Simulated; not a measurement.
# 3-layer tetragonal SnO (AA) in a perpendicular field, part 3 of 4

Wanted: the out-of-plane response of the 3-layer tetragonal SnO (AA). A positive field points along +c.

Plane-wave DFT, PBE-D3(BJ), built-in PAW (the session's first sound run).

So far. Step 7 (Atoms held, field -0.3 V/Å): The dipole is -0.319 e·Å, and the gap 0.468 eV. Step 8 (Response, atoms held): The induced dipole is that of a conductor 13.11 Å thick.

### Step 9. Relaxing in the field, field 0.1 V/Å

This step: plane-wave DFT, PBE-D3(BJ), built-in PAW.

Now the atoms may follow the field. A weak field makes forces of meV/Å to tens of meV/Å, so the force tolerance is set well below the usual one.

The input, input.yaml:

```yaml
crystal:
  lattice:
    - [3.8327161235, 0.0, 0.0]
    - [0.0, 3.8327161235, 0.0]
    - [0.0, 0.0, 29.9156966704]
  atoms:
    - { symbol: Sn, position: [0.5, 0.0, 0.300845409] }
    - { symbol: O, position: [0.0, 0.0, 0.3399780859] }
    - { symbol: O, position: [0.5, 0.5, 0.3399780859] }
    - { symbol: Sn, position: [0.0, 0.5, 0.3790305099] }
    - { symbol: Sn, position: [0.5, 0.0, 0.461224049] }
    - { symbol: O, position: [0.0, 0.0, 0.5] }
    - { symbol: O, position: [0.5, 0.5, 0.5] }
    - { symbol: Sn, position: [0.0, 0.5, 0.538775951] }
    - { symbol: Sn, position: [0.5, 0.0, 0.6209694901] }
    - { symbol: O, position: [0.0, 0.0, 0.6600219141] }
    - { symbol: O, position: [0.5, 0.5, 0.6600219141] }
    - { symbol: Sn, position: [0.0, 0.5, 0.699154591] }
kpoints:
  mp_grid: { grid: [8, 8, 1] }
hamiltonian:
  xc: pbe
  dispersion: d3bj
scf:
  occupations: { method: fermi_dirac, width: 0.05 }
  convergence: { dr2_threshold: 1.0e-10 }
efield:
  axis: 3
  dipole_correction: true
  ramp_position: 0.9696
  ramp_width: 0.0608
  amplitude: 0.1
relax:
  f_tol: 0.001
  max_steps: 60
output:
  write_potential: true
  write_density: true
  volumetric_format: npy
```

Launch:

```sh
dft run input.yaml --threads 4 --pin off --max-ram 12288MiB --backend cpu --events-out ev --progress --plain --runs-dir out
```

Numbers of over 12 decimals in the logs are rounded to 6 here.

What it wrote:

```text
[...]
Crystal: 12 atoms, lattice volume = 439.453 Å³
Basis set: ecut = 420 eV, 8611 PW (Γ), exchange–correlation on 54×54×400 points (8 copies of the dense FFT grid, shifted against one another)
Bands: 72, of which v1, the nominal top of the filled ones, is band 60 counted from 1 (59 counted from 0)
Symmetry: 8 space group operations
k-points: 15 of 64
[...]
SCF iter   1: F=—  HF=-39563.866283 eV  |F-HF|=—  |Δ(HF+E_count)|=         —  Δρ=9.33e-2  dr2=4.52e1  ethr=3.10e-3  p=0.119 e·Å  D=4.89e-2 V/Å  ΔV_dip=-1.46 eV  dr2_dipole=1.95e-3  V_vac-E_F(+/−)=6.51/5.24 eV  ⟨swp⟩=7.1  Hψ=4238  notcnv=0  defer=2
[...]
SCF iter  14: F=-39552.407484 eV  HF=-39552.407484 eV  |F-HF|=2.04e-10  |Δ(HF+E_count)|=  6.91e-10  Δρ=1.19e-7  dr2=4.20e-11  ethr=1.00e-12  p=0.106 e·Å  D=4.38e-2 V/Å  ΔV_dip=-1.31 eV  dr2_dipole=4.71e-13  V_vac-E_F(+/−)=4.69/3.26 eV  ⟨swp⟩=6.4  Hψ=6894  notcnv=0
SCF 1 converged in 14 iterations: F = -39552.407484 eV  dr2 = 4.20e-11
[...]
relax step   1: F+E_penalty+E_count = -39552.40748429 eV  Δ(F+E_penalty+E_count) = +0.000e0 eV  max|allowed force component| = 4.481e-2 eV/Å  Δτ_max = 0.0000 Å  (14 SCF iters, accepted)
[...]
SCF iter  11: F=-39552.407836 eV  HF=-39552.407836 eV  |F-HF|=9.46e-11  |Δ(HF+E_count)|=  1.46e-11  Δρ=5.15e-8  dr2=1.09e-11  ethr=1.00e-12  p=0.117 e·Å  D=4.81e-2 V/Å  ΔV_dip=-1.44 eV  dr2_dipole=7.00e-17  V_vac-E_F(+/−)=4.62/3.33 eV  ⟨swp⟩=7.1  Hψ=5588  notcnv=0
SCF 2 converged in 11 iterations: F = -39552.407836 eV  dr2 = 1.09e-11
[...]
relax step   2: F+E_penalty+E_count = -39552.40783623 eV  Δ(F+E_penalty+E_count) = -3.519e-4 eV  max|allowed force component| = 1.661e-2 eV/Å  Δτ_max = 0.0081 Å  (11 SCF iters, accepted)
SCF iter   1: F=—  HF=-39552.408395 eV  |F-HF|=—  |Δ(HF+E_count)|=         —  Δρ=2.61e-4  dr2=3.69e-4  ethr=7.15e-6  p=0.117 e·Å  D=4.81e-2 V/Å  ΔV_dip=-1.44 eV  dr2_dipole=4.72e-5  V_vac-E_F(+/−)=4.63/3.33 eV  ⟨swp⟩=2.0  Hψ=1892  notcnv=0  defer=82
[...]
SCF iter  10: F=-39552.407878 eV  HF=-39552.407878 eV  |F-HF|=3.64e-11  |Δ(HF+E_count)|=  2.18e-11  Δρ=9.66e-8  dr2=4.27e-11  ethr=1.00e-12  p=0.114 e·Å  D=4.71e-2 V/Å  ΔV_dip=-1.41 eV  dr2_dipole=3.63e-13  V_vac-E_F(+/−)=4.64/3.31 eV  ⟨swp⟩=7.6  Hψ=5894  notcnv=0
SCF 3 converged in 10 iterations: F = -39552.407878 eV  dr2 = 4.27e-11
relax step   3: F+E_penalty+E_count = -39552.40787787 eV  Δ(F+E_penalty+E_count) = -4.164e-5 eV  max|allowed force component| = 4.234e-3 eV/Å  Δτ_max = 0.0051 Å  (10 SCF iters, accepted)
[...]
relax step   4: F+E_penalty+E_count = -39552.40787122 eV  Δ(F+E_penalty+E_count) = +6.647e-6 eV  max|allowed force component| = 5.279e-3 eV/Å  Δτ_max = 0.0036 Å  (10 SCF iters, rejected (line search))
[...]
relax step   5: F+E_penalty+E_count = -39552.40777593 eV  Δ(F+E_penalty+E_count) = +1.019e-4 eV  max|allowed force component| = 3.992e-2 eV/Å  Δτ_max = 0.0018 Å  (10 SCF iters, rejected (line search))
[...]
relax step   6: F+E_penalty+E_count = -39552.40788076 eV  Δ(F+E_penalty+E_count) = -2.887e-6 eV  max|allowed force component| = 4.952e-4 eV/Å  Δτ_max = 0.0009 Å  (9 SCF iters, accepted)
SCF iter   1: F=—  HF=-39552.408282 eV  |F-HF|=—  |Δ(HF+E_count)|=         —  Δρ=7.60e-5  dr2=2.66e-5  ethr=7.20e-7  p=0.114 e·Å  D=4.70e-2 V/Å  ΔV_dip=-1.41 eV  dr2_dipole=2.62e-9  V_vac-E_F(+/−)=4.64/3.31 eV  ⟨swp⟩=2.0  Hψ=1865  notcnv=0  defer=83
[...]
SCF iter   8: F=-39552.407882 eV  HF=-39552.407882 eV  |F-HF|=7.28e-11  |Δ(HF+E_count)|=  1.09e-10  Δρ=1.17e-7  dr2=7.88e-11  ethr=1.00e-12  p=0.114 e·Å  D=4.71e-2 V/Å  ΔV_dip=-1.41 eV  dr2_dipole=2.91e-14  V_vac-E_F(+/−)=4.64/3.31 eV  ⟨swp⟩=8.0  Hψ=6085  notcnv=0
SCF 7 converged in 8 iterations: F = -39552.407882 eV  dr2 = 7.88e-11
relax step   7: F+E_penalty+E_count = -39552.40788154 eV  Δ(F+E_penalty+E_count) = -7.875e-7 eV  max|allowed force component| = 6.897e-4 eV/Å  Δτ_max = 0.0014 Å  (8 SCF iters, accepted)
[...]
the band table was solved once a step of the walk had ended and its energy, with any forces and stress, was formed, with the checks that follow a solve (5921 applications of the Hamiltonian). They found nothing against the state; the energy, forces and stress were not computed again (output.eigenvalues in the input reference)
[...]
SCF converged after 8 iterations
Free energy (F): -39552.407882 eV
[...]
Internal energy: -39552.407497 eV  (E = F + TS)
E sigma→0 (E₀):  -39552.407689 eV
Entropy (-TS):   -0.000385 eV (-0.032 meV/atom)
Fermi energy:    2.729360 eV
Dipole field:    D = 0.047056 V/Å  (p = 0.114278 e·Å, saw-weighted, corrected)
Work function:   not extracted (applied field tilts the vacuum); planar V_es + V_field profile in the machine report
[...]
--- Forces (eV/Å), atoms counted from 1 ---
  atom   1  Sn     0.00000000     0.00000000     0.00022052
  atom   2  O      0.00000000     0.00000000    -0.00002466
  atom   3  O      0.00000000     0.00000000    -0.00002466
  atom   4  Sn    -0.00000000     0.00000000    -0.00020094
  atom   5  Sn     0.00000000     0.00000000    -0.00016488
  atom   6  O     -0.00000000     0.00000000     0.00020057
  atom   7  O     -0.00000000     0.00000000     0.00020057
  atom   8  Sn     0.00000000     0.00000000     0.00027496
  atom   9  Sn    -0.00000000     0.00000000    -0.00068973
  atom  10  O     -0.00000000     0.00000000     0.00011189
  atom  11  O      0.00000000     0.00000000     0.00011189
  atom  12  Sn    -0.00000000     0.00000000    -0.00001613
  max |Σ_I F_I| component: 6.08e-7 eV/Å
--- Band table (eV; the first three rows and the last of 15) ---
  k-point 0: bands = [... 56 lower, -0.3317, 0.8396, 1.7439, 2.4375, 4.3452, 4.4005, 4.4867, 4.6687, ... 8 higher]
  k-point 1: bands = [... 56 lower, 0.0581, 0.8971, 1.8325, 2.4379, 4.5392, 4.7486, 4.7884, 4.9819, ... 8 higher]
  k-point 2: bands = [... 56 lower, 0.4777, 0.9931, 1.7211, 2.0325, 4.2629, 4.9114, 5.3543, 5.4936, ... 8 higher]
  k-point 14: bands = [... 56 lower, 0.4162, 0.4363, 0.7786, 0.8359, 2.9607, 2.9607, 3.8360, 3.8360, ... 8 higher]
--- Relaxed structure (7 steps of the walk, 5 accepted, 0 SCFs on fresh bases) ---
  F+E_penalty+E_count = -39552.40788154 eV   max|allowed force component| = 6.897e-4 eV/Å
  atoms:
    - { symbol: Sn, position: [0.5, 0.0, 0.300785] }
    - { symbol: O, position: [0, 0.0, 0.339814] }
    - { symbol: O, position: [0.5, 0.5, 0.339814] }
    - { symbol: Sn, position: [0, 0.5, 0.378974] }
    - { symbol: Sn, position: [0.5, 0.0, 0.461266] }
    - { symbol: O, position: [0, 0.0, 0.499942] }
    - { symbol: O, position: [0.5, 0.5, 0.499942] }
    - { symbol: Sn, position: [0, 0.5, 0.538831] }
    - { symbol: Sn, position: [0.5, 0.0, 0.621132] }
    - { symbol: O, position: [0, 0.0, 0.660085] }
    - { symbol: O, position: [0.5, 0.5, 0.660085] }
    - { symbol: Sn, position: [0, 0.5, 0.699330] }
```

Elapsed: 90 s, on 4 threads of Arm Neoverse V1, shared host; peak memory 1.1 GiB; 5.9 min of CPU time.

Relaxation path:

```tsv
step	energy less that of the first step (eV)	largest force component (eV/Å)
1	0.0000	0.0448
2	-0.0004	0.0166
3	-0.0004	0.0042
4	-0.0004	0.0053
5	-0.0003	0.0399
6	-0.0004	0.0005
7	-0.0004	0.0007
```

Relaxation steps 4, 5 were tried and not accepted.

The run keeps the 8 symmetry operations that it works with, so distortions that break them were not tested.

The relaxed structure:

```xyz
12
Lattice="3.8327 0.0000 0.0000 0.0000 3.8327 0.0000 0.0000 0.0000 29.9157" Properties=species:S:1:pos:R:3
Sn    1.9164    0.0000    8.9982
O     0.0000    0.0000   10.1658
O     1.9164    1.9164   10.1658
Sn    0.0000    1.9164   11.3373
Sn    1.9164    0.0000   13.7991
O     0.0000    0.0000   14.9561
O     1.9164    1.9164   14.9561
Sn    0.0000    1.9164   16.1195
Sn    1.9164    0.0000   18.5816
O     0.0000    0.0000   19.7469
O     1.9164    1.9164   19.7469
Sn    0.0000    1.9164   20.9209
```

This step gave:

```
energy at zero smearing : -39552.4077 eV
dipole along the normal : 0.1143 e·Å
```

The relaxation took 7 steps and lowered the energy by 4.0e-4 eV; the largest force on the free atoms ends at 6.9e-4 eV/Å.

The dipole is 0.114 e·Å, and the gap on the mesh 0.523 eV.

### Step 10. Field on, atoms free, field -0.1 V/Å

The opposite sign, again from the field-free geometry; the difference of the two cancels what relaxes without a field.

Changes to input.yaml since step 9:

```diff
@@ -31,3 +31,3 @@
   ramp_width: 0.0608
-  amplitude: 0.1
+  amplitude: -0.1
 relax:
```

What it wrote:

```text
[...]
Crystal: 12 atoms, lattice volume = 439.453 Å³
Basis set: ecut = 420 eV, 8611 PW (Γ), exchange–correlation on 54×54×400 points (8 copies of the dense FFT grid, shifted against one another)
Bands: 72, of which v1, the nominal top of the filled ones, is band 60 counted from 1 (59 counted from 0)
Symmetry: 8 space group operations
k-points: 15 of 64
[...]
- { symbol: O, position: [0.5, 0.5, 0.339915] }
    - { symbol: Sn, position: [0, 0.5, 0.378868] }
    - { symbol: Sn, position: [0.5, 0.0, 0.461169] }
    - { symbol: O, position: [0, 0.0, 0.500058] }
    - { symbol: O, position: [0.5, 0.5, 0.500058] }
    - { symbol: Sn, position: [0, 0.5, 0.538734] }
    - { symbol: Sn, position: [0.5, 0.0, 0.621026] }
    - { symbol: O, position: [0, 0.0, 0.660186] }
    - { symbol: O, position: [0.5, 0.5, 0.660186] }
    - { symbol: Sn, position: [0, 0.5, 0.699215] }
[key lines of the parts left out:]
SCF converged after 8 iterations
Free energy (F): -39552.407882 eV
Fermi energy:    2.729360 eV
Dipole field:    D = -0.047056 V/Å  (p = -0.114278 e·Å, saw-weighted, corrected)
```

The job ended after 92 s (4 threads; peak memory 1.1 GiB; 6.1 min of CPU time).

Step by step:

```tsv
step	energy less that of the first step (eV)	largest force component (eV/Å)
1	0.0000	0.0448
2	-0.0004	0.0166
3	-0.0004	0.0042
4	-0.0004	0.0053
5	-0.0003	0.0399
6	-0.0004	0.0005
7	-0.0004	0.0007
```

Relaxation steps 4, 5 were tried and not accepted.

The run keeps the 8 symmetry operations that it works with, so distortions that break them were not tested.

The relaxed structure:

```xyz
12
Lattice="3.8327 0.0000 0.0000 0.0000 3.8327 0.0000 0.0000 0.0000 29.9157" Properties=species:S:1:pos:R:3
Sn    1.9164    0.0000    8.9948
O     0.0000    0.0000   10.1688
O     1.9164    1.9164   10.1688
Sn    0.0000    1.9164   11.3341
Sn    1.9164    0.0000   13.7962
O     0.0000    0.0000   14.9596
O     1.9164    1.9164   14.9596
Sn    0.0000    1.9164   16.1166
Sn    1.9164    0.0000   18.5784
O     0.0000    0.0000   19.7499
O     1.9164    1.9164   19.7499
Sn    0.0000    1.9164   20.9175
```

Numbers from this step:

```
dipole along the normal : -0.1143 e·Å
```

The relaxation took 7 steps and lowered the energy by 4.0e-4 eV; the largest force on the free atoms ends at 6.9e-4 eV/Å.

The dipole is -0.114 e·Å, and the gap on the mesh 0.523 eV.

### Step 11. Response, atoms relaxed

This step: plane-wave DFT, PBE-D3(BJ), built-in PAW; response to a field along the normal, atoms relaxed.

The same analysis on the two relaxed runs holds the ionic part too; their mesh is coarser, so small differences from the held value can come from that.

This step gave:

```yaml
equivalent_conductor_thickness_p_eps_0ae: 14.08 Å
```

Dipole of the cell against applied field:

```tsv
applied field (V/Å)	dipole of the cell (e·Å)
-0.1000	-0.114
0.1000	0.114
```

The local field over applied field oscillates, so the rows of the table below give means over windows of 0.5 Å about each position, cut where the curve ends. Its maxima inside the range that stand out by 2 % of the span (Å: value): 9.12: 0.132, 11.07: 0.146, 12.56: 0.113, 14.06: 0.156, 15.86: 0.156, 17.35: 0.113, 18.85: 0.146, 20.79: 0.132. Its minima: 8.68: 0.0501, 9.72: 0.0316, 11.82: -0.00103, 13.31: -0.00733, 15.26: 0.0451, 16.60: -0.00733, 18.10: -0.00103, 20.19: 0.0316, 21.24: 0.0501.

Local field over the applied field, running mean. From the potentials at -0.1 and 0.1 V/Å; running mean over 2.5 Å. Local field over applied field against z; means over each step:

```tsv
z (Å)	local field over applied field
4.5	0.995
5.0	0.986
5.5	0.966
6.0	0.925
6.5	0.856
7.0	0.720
7.5	0.511
8.0	0.361
8.5	0.108
9.0	0.103
9.5	0.0830
10.0	0.0423
10.5	0.0460
11.0	0.124
11.5	0.0659
12.0	0.0299
12.5	0.106
13.0	0.0453
13.5	0.0359
14.0	0.139
14.5	0.0695
15.0	0.0555
15.5	0.0831
16.0	0.132
16.5	0.0206
17.0	0.0639
17.5	0.101
18.0	0.0193
18.5	0.0871
19.0	0.111
19.5	0.0442
20.0	0.0413
20.5	0.0978
21.0	0.0912
21.5	0.143
22.0	0.392
22.5	0.538
23.0	0.756
23.5	0.869
24.0	0.934
24.5	0.971
25.0	0.988
25.5	0.995
```

Electrons, planar mean, per unit field. Table of induced electron density by z:

```tsv
z (Å)	induced electron density (e/Å³ per V/Å)
4.5	2.4e-5
5.0	6.3e-5
5.5	1.6e-4
6.0	3.9e-4
6.5	8.6e-4
7.0	0.00159
7.5	0.00182
8.0	-0.00148
8.5	-0.0186
9.0	0.00225
9.5	0.0303
10.0	0.0168
10.5	-0.0271
11.0	-0.0274
11.5	0.0148
12.0	0.0109
12.5	7.9e-4
13.0	-0.00588
13.5	-0.0185
14.0	0.0206
14.5	0.0323
15.0	-0.00491
15.5	-0.0310
16.0	-0.0145
16.5	0.0187
17.0	0.00416
17.5	-0.00160
18.0	-0.0142
18.5	-0.00657
19.0	0.0290
19.5	0.0226
20.0	-0.0231
20.5	-0.0304
21.0	0.00715
21.5	0.0147
22.0	2.9e-4
22.5	-0.00189
23.0	-0.00146
23.5	-7.6e-4
24.0	-3.4e-4
24.5	-1.4e-4
25.0	-5.3e-5
25.5	-2.0e-5
```

The induced dipole is that of a conductor 14.08 Å thick.

### Step 12. With spin-orbit coupling, k-mesh 8×8×1

This step: plane-wave DFT, PBE, fully relativistic PAW with spin-orbit coupling.

Heavy atoms split their bands by spin-orbit coupling, so this run uses fully relativistic files and two-component states.

input.yaml, the sections that differ from step 10:

```yaml
kpoints:
  mp_grid: { grid: [8, 8, 1] }
  band_path:
    path: [[0, 0, 0], [0.5, 0, 0], [0.5, 0.5, 0], [0, 0, 0]]
    npoints: 16
hamiltonian:
  xc: pbe
  pseudopotentials: { kind: paw_fr }
magnetization:
  noncollinear: true
  spin_orbit: true
scf:
  occupations: { method: fermi_dirac, width: 0.05 }
  convergence: { dr2_threshold: 1.0e-09 }
efield:
  axis: 3
  dipole_correction: true
  ramp_position: 0.97
  ramp_width: 0.06
  amplitude: 0
# crystal, output: as in step 10
# relax: removed
```

What it wrote:

```text
[...]
non-collinear run that drives no moment, with spin-orbit: no starting moment large enough to seed its density (crystal.atoms[].spin), no starting occupations that ask for one, no magnetisation constraint and no magnetic field, so the semilocal B_xc is pinned to zero
Crystal: 12 atoms, lattice volume = 439.453 Å³
Basis set: ecut = 420 eV, 8611 PW (Γ)
Bands: 144, of which v1, the nominal top of the filled ones, is band 120 counted from 1 (119 counted from 0)
Symmetry: 8 space group operations + 8 with time reversal
k-points: 15 of 64
Projection manifold: j_resolved (fully-relativistic pseudo-atomic orbitals)
[...]
SCF iter   1: F=—  HF=-39574.190850 eV  |F-HF|=—  |Δ(HF+E_count)|=         —  Δρ=9.34e-2  dr2=4.52e1  dr2_m=0.00e0 (ungated)  ethr=3.10e-3  |M|=0.00e0 ∫|m|=0.00e0 μB  |m|>n=0.0e0 m-floor=0.0e0 τ_xc=0.0e0  β_m=0.30  p=-0.000 e·Å  D=-3.25e-14 V/Å  ΔV_dip=0.00 eV  dr2_dipole=6.71e-10  V_vac-E_F(+/−)=5.92/5.92 eV  ⟨swp⟩=7.2  Hψ=11366  notcnv=0  defer=58
[...]
spin=Noncollinear: Resta preconditioning applied to the charge; magnetization (m_x, m_y, m_z) channels mix plain (no charge-response kernel on spin).
SCF iter   2: F=—  HF=-39563.338688 eV  |F-HF|=—  |Δ(HF+E_count)|=    1.09e1  Δρ=2.52e-2  dr2=2.81e0  dr2_m=0.00e0 (ungated)  ethr=3.10e-3  |M|=0.00e0 ∫|m|=0.00e0 μB  |m|>n=0.0e0 m-floor=0.0e0 τ_xc=0.0e0  β_m=0.33  p=0.000 e·Å  D=7.21e-6 V/Å  ΔV_dip=-0.00 eV  dr2_dipole=1.54e-9  V_vac-E_F(+/−)=4.38/4.38 eV  ⟨swp⟩=3.8  Hψ=4237  notcnv=0  defer=256
[...]
SCF iter  14: F=-39562.790148 eV  HF=-39562.790148 eV  |F-HF|=1.67e-10  |Δ(HF+E_count)|=  7.28e-11  Δρ=1.80e-7  dr2=1.93e-10  dr2_m=0.00e0 (ungated)  ethr=1.00e-12  |M|=0.00e0 ∫|m|=0.00e0 μB  |m|>n=0.0e0 m-floor=0.0e0 τ_xc=0.0e0  p=-0.000 e·Å  D=-2.28e-8 V/Å  ΔV_dip=0.00 eV  dr2_dipole=1.68e-13  V_vac-E_F(+/−)=4.02/4.02 eV  ⟨swp⟩=2.5  Hψ=4087  notcnv=0
SCF 1 converged in 14 iterations: F = -39562.790148 eV  dr2 = 1.93e-10
[...]
SCF converged after 14 iterations
Magnetization: |M| = 0.0000 μB,  M = (+0.0000, +0.0000, +0.0000) μB
Absolute magnetization: 0.0000 μB (∫|m|)
  site 0: m = (+0.0000, +0.0000, +0.0000) μB, |m| = 0.0000 μB  (R = 0.93 Å)
  site 1: m = (+0.0000, +0.0000, +0.0000) μB, |m| = 0.0000 μB  (R = 0.93 Å)
  site 2: m = (+0.0000, +0.0000, +0.0000) μB, |m| = 0.0000 μB  (R = 0.93 Å)
  site 3: m = (+0.0000, +0.0000, +0.0000) μB, |m| = 0.0000 μB  (R = 0.93 Å)
  site 4: m = (+0.0000, +0.0000, +0.0000) μB, |m| = 0.0000 μB  (R = 0.92 Å)
  site 5: m = (+0.0000, +0.0000, +0.0000) μB, |m| = 0.0000 μB  (R = 0.92 Å)
  site 6: m = (+0.0000, +0.0000, +0.0000) μB, |m| = 0.0000 μB  (R = 0.92 Å)
  site 7: m = (+0.0000, +0.0000, +0.0000) μB, |m| = 0.0000 μB  (R = 0.92 Å)
  site 8: m = (+0.0000, +0.0000, +0.0000) μB, |m| = 0.0000 μB  (R = 0.93 Å)
  site 9: m = (+0.0000, +0.0000, +0.0000) μB, |m| = 0.0000 μB  (R = 0.93 Å)
  site 10: m = (+0.0000, +0.0000, +0.0000) μB, |m| = 0.0000 μB  (R = 0.93 Å)
  site 11: m = (+0.0000, +0.0000, +0.0000) μB, |m| = 0.0000 μB  (R = 0.93 Å)
Free energy (F): -39562.790148 eV
[...]
Internal energy: -39562.789738 eV  (E = F + TS)
E sigma→0 (E₀):  -39562.789943 eV
Entropy (-TS):   -0.000409 eV (-0.034 meV/atom)
Fermi energy:    2.721853 eV
Dipole field:    D = -0.000000 V/Å  (p = -0.000001 e·Å, saw-weighted, corrected)
Work function:   Φ+ = 4.0213 eV   Φ− = 4.0213 eV
[...]
--- Band table (eV; the first three rows and the last of 15) ---
  k-point 0: bands = [... 116 lower, 1.7399, 1.7399, 2.4343, 2.4343, 4.3594, 4.3594, 4.3665, 4.3665, ... 20 higher]
  k-point 1: bands = [... 116 lower, 1.8287, 1.8287, 2.4342, 2.4342, 4.4994, 4.4994, 4.7125, 4.7125, ... 20 higher]
  k-point 2: bands = [... 116 lower, 1.7162, 1.7162, 2.0252, 2.0252, 4.2381, 4.2381, 4.8807, 4.8807, ... 20 higher]
  k-point 14: bands = [... 116 lower, 0.8009, 0.8009, 0.8009, 0.8009, 2.9494, 2.9494, 2.9494, 2.9494, ... 20 higher]
```

Wall time 9.3 min (4 threads); peak memory 4.9 GiB; 37 min of CPU time.

This step gave:

- energy at zero smearing: -39562.7899 eV
- dipole along the normal: -9.59e-7 e·Å
- gap along the path: 0.5015 eV
- smallest direct gap along the path: 1.925 eV
- ionisation energy, upper face: 4.295 eV
- electron affinity, upper face: 3.794 eV
- gap, the smaller of path and mesh: 0.5015 eV

The electronic bands at the labelled points (eV, zero at the Fermi level of the run, which the smearing sets inside the gap):

```tsv
point	band 117	band 118	band 119	band 120	band 121	band 122	band 123	band 124
Γ	-0.98	-0.98	-0.29	-0.29	1.64	1.64	1.64	1.64
halfway	-1.01	-1.01	-0.70	-0.70	1.52	1.52	2.16	2.16
X	-1.74	-1.74	-1.74	-1.74	1.84	1.84	1.84	1.84
halfway	-1.94	-1.94	-1.93	-1.93	1.64	1.64	1.68	1.68
M	-1.92	-1.92	-1.92	-1.92	0.23	0.23	0.23	0.23
halfway	-1.36	-1.36	-0.98	-0.98	1.76	1.76	1.87	1.87
Γ	-0.98	-0.98	-0.29	-0.29	1.64	1.64	1.64	1.64
```

The gap is 0.50 eV, with the valence edge 4.30 eV and the conduction edge 3.79 eV under the upper vacuum level.

(Continued in part 4 of 4.)

[Logs are printed without paths, hosts, clocks, repeated set-up lines and the standing remarks that a program may print on its own settings, such as how far it seeks lower states.]

[Hosts, paths, dates, database ids (printed as entryN), source tags and the programs' standing remarks are cut or masked in the printed files.]

[Maps of the electrostatic potential energy from the program leave out the sawtooth potential of an applied field or a dipole correction, so their vacuum need not be flat; planar profiles and work functions include it.]
